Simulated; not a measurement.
# Simulated STM of Ir(110)-(1x2) missing row, part 2 of 2

What would an STM show on Ir(110)-(1x2) missing row at several biases?

Plane-wave DFT, PBE-D3(BJ), built-in PAW (the session's first sound run).

So far, work function, upper face (eV): step 2 (relaxing the slab) 5.11.

## Step 3: Band densities for the images (continued)

Band density in the ca plane at fractional y = 0.000, with atoms of Ir within 0.2 Å of it.

Ten steps, logarithmic in the rise over the least value, from '0' (0.00 Å⁻³) to '9' (0.74 Å⁻³), each cell a mean:
```
00000000000236899984257876347998874210000000
00000000000135898973147775225788764210000000
00000000000124666641135553212466543100000000
00000000000123443322233222322234432100000000
00000000000012222123332113333223221000000000
00000000000012222123332113333332110000000000
00000000000113344322233332223322100000000000
00000000000124677641134653222221100000000000
00000000001235799973146886432111000000000000
00000000001246899985257887642110000000000000
00000000001246899985368887642100000000000000
00000000001246899984246886532110000000000000
00000000000135788752135774322211000000000000
00000000000123455421233443222221100000000000
00000000000012332222332222333322110000000000
00000000000012221123332113333322211000000000
00000000000112332222332213332233321100000000
00000000000123555431234433222345432100000000
00000000000135788762146764214677653210000000
00000000000236899984257886336898864210000000
00000000001236899984357875347998875310000000
```
Columns run along c (16.0 Å, from fractional 0.12 to 0.84 of the cell), rows up along a (7.7 Å). Atoms in or near the plane, at fractional coordinates: Ir at (0.38, 0.00), Ir at (0.38, 0.50), Ir at (0.50, 0.00), Ir at (0.50, 0.50), Ir at (0.61, 0.00).

By hand: a state at energy E under a flat barrier decays with κ = 0.512 √(barrier in eV) Å⁻¹. For the window at +0.05 V the mean barrier is 5.10 − (+0.03) = 5.08 eV, so κ = 1.15 Å⁻¹ for states at the zone centre; the fit gives 1.25 Å⁻¹. It is larger, as for states with momentum along the surface, which decay faster.

Over the biases and setpoints the corrugation runs from 0.80 to 1.8 Å.

## Step 4: Varying the input

A run with a changed input: it repeats the earlier run that gave the images with kpoints.mp_grid.grid from [8, 22, 1] to [2, 6, 1]; its output block differs too.

input.yaml

```yaml
crystal:
  lattice:
    - [7.68, 0.0, 0.0]
    - [0.0, 2.7152900398, 0.0]
    - [0.0, 0.0, 22.4305800795]
  atoms:
    - { symbol: Ir, position: [0.0, 0.0, 0.3789469541] }
    - { symbol: Ir, position: [0.5, 0.0, 0.3789469541] }
    - { symbol: Ir, position: [0.25, 0.5, 0.4394734771] }
    - { symbol: Ir, position: [0.75, 0.5, 0.4394734771] }
    - { symbol: Ir, position: [0.0, 0.0, 0.4961805247] }
    - { symbol: Ir, position: [0.5, 0.0, 0.5008447307] }
    - { symbol: Ir, position: [0.2488896091, 0.5, 0.5593620867] }
    - { symbol: Ir, position: [0.7511103909, 0.5, 0.5593620867] }
    - { symbol: Ir, position: [0.0, 0.0, 0.6128283344] }
kpoints:
  mp_grid: { grid: [2, 6, 1] }
hamiltonian:
  xc: pbe
  dispersion: d3bj
scf:
  occupations: { method: fermi_dirac, width: 0.05 }
  convergence: { dr2_threshold: 1.0e-09 }
  n_extra_bands: 20
efield:
  axis: 3
  dipole_correction: true
  ramp_position: 0.97
  ramp_width: 0.06
output:
  band_densities: [{ e_range: [-0.4, 0] }, { e_range: [0, 0.4] }]
  write_potential: true
  write_density: true
  volumetric_format: npy
```

Command:

```
$ dft run input.yaml --threads 4 --pin off --max-ram 6144MiB --backend cpu --events-out ev --progress --plain --runs-dir out
```

Wall time 6.1 s (4 threads of Intel Xeon 6975P-C (Granite Rapids), shared host); peak memory 1.3 GiB.

```tsv
quantity	this run	earlier run	difference
work function, upper face (eV)	5.089	5.102	-0.012
work function, lower face (eV)	4.863	4.861	0.0017
dipole along the normal (e·Å)	-0.02614	-0.02774	0.0016
decay constant at -0.4 V (Å⁻¹)	1.231	1.250	-0.019
corrugation at -0.4 V, setpoint from 3 Å (Å)	1.542	1.596	-0.054
decay constant at +0.4 V (Å⁻¹)	1.153	1.158	-0.0049
```

What moves beyond 0.01 in its unit (for the dipole 0.5 % and 5e-5 e·Å, for corrugations under 0.1 Å a tenth of their size): dipole along the normal (+0.00159 e·Å), corrugation at -0.4 V, setpoint from 3 Å (-0.054 Å), decay constant at -0.4 V (-0.0188 Å⁻¹) and work function, upper face (-0.0122 eV).

The change shows in the results, which are not taken further.

## Step 5: The same run with other settings

An input spoilt on purpose, to show how the run answers: it repeats the earlier run that gave the images with scf.occupations from method: fermi_dirac, width: 0.05 removed, and scf.max_iter set to 50; its output block differs too.

input.yaml, as its differences from that of step 4:

```diff
@@ -16,3 +16,3 @@
 kpoints:
-  mp_grid: { grid: [2, 6, 1] }
+  mp_grid: { grid: [8, 22, 1] }
 hamiltonian:
@@ -21,5 +21,5 @@
 scf:
-  occupations: { method: fermi_dirac, width: 0.05 }
   convergence: { dr2_threshold: 1.0e-09 }
   n_extra_bands: 20
+  max_iter: 50
 efield:
```

Wall time 0.02 s (4 threads); peak memory 0.028 GiB.

The program refused the input before any cycle.

The program's message: “Error: YAML parse error: `scf.occupations.method` is required: fixed only where the cell keeps a band gap throughout the run, explicit beside scf.occupations.values (under evaluate: without them), els …”

The fault put into the input: no occupation method.

## Step 6: Summary of results

```yaml
work_function: 5.10 eV
filled_states_sample_bias_minus_0p05_v_setpoint_the_mean_density_at_3_a: corrugation 1.3 Å, highest 0.8 Å off the nearest upper atom (Ir)
filled_states_sample_bias_minus_0p05_v_setpoint_the_mean_density_at_5_a: corrugation 0.83 Å, highest 0.7 Å off the nearest upper atom (Ir)
filled_states_sample_bias_minus_0p4_v_setpoint_the_mean_density_at_3_a: corrugation 1.6 Å, highest over Ir
filled_states_sample_bias_minus_0p4_v_setpoint_the_mean_density_at_5_a: corrugation 1.1 Å, highest over Ir
filled_states_sample_bias_minus_1p2_v_setpoint_the_mean_density_at_3_a: corrugation 1.6 Å, highest over Ir
filled_states_sample_bias_minus_1p2_v_setpoint_the_mean_density_at_5_a: corrugation 1.0 Å, highest over Ir
empty_states_sample_bias_plus_0p05_v_setpoint_the_mean_density_at_3_a: corrugation 1.5 Å, highest 1.4 Å off the nearest upper atom (Ir)
empty_states_sample_bias_plus_0p05_v_setpoint_the_mean_density_at_5_a: corrugation 0.80 Å, highest 1.4 Å off the nearest upper atom (Ir)
empty_states_sample_bias_plus_0p4_v_setpoint_the_mean_density_at_5_a: corrugation 1.3 Å, highest over Ir
empty_states_sample_bias_plus_1p2_v_setpoint_the_mean_density_at_3_a: corrugation 1.8 Å, highest over Ir
empty_states_sample_bias_plus_1p2_v_setpoint_the_mean_density_at_5_a: corrugation 1.1 Å, highest over Ir
```

**Reading.** The bright spots lie over a point to the side of Ir or, by bias and height, over Ir in the filled states and over a site between the upper atoms or, by bias and height, over Ir in the empty states, with corrugations from 0.80 to 1.8 Å. Between 3 and 5 Å the density falls as exp(−2κz) with κ from 1.16 to 1.32 Å⁻¹, so the current drops by a factor of 10 to 14 per ångström. Windows of 0.1 eV or less hold few states of the mesh, so their images are sensitive to sampling. The Tersoff-Hamann model takes an s-wave tip and leaves out forces between tip and sample. The in-plane cell was held at the value typed in, not relaxed. Spin-orbit coupling is left out, which matters for the bands of elements this heavy.

[Logs are printed without paths, hosts, clocks, repeated set-up lines and the standing remarks that a program may print on its own settings, such as how far it seeks lower states.]

[Hosts, paths, dates, database ids (printed as entryN), source tags and the programs' standing remarks are cut or masked in the printed files.]
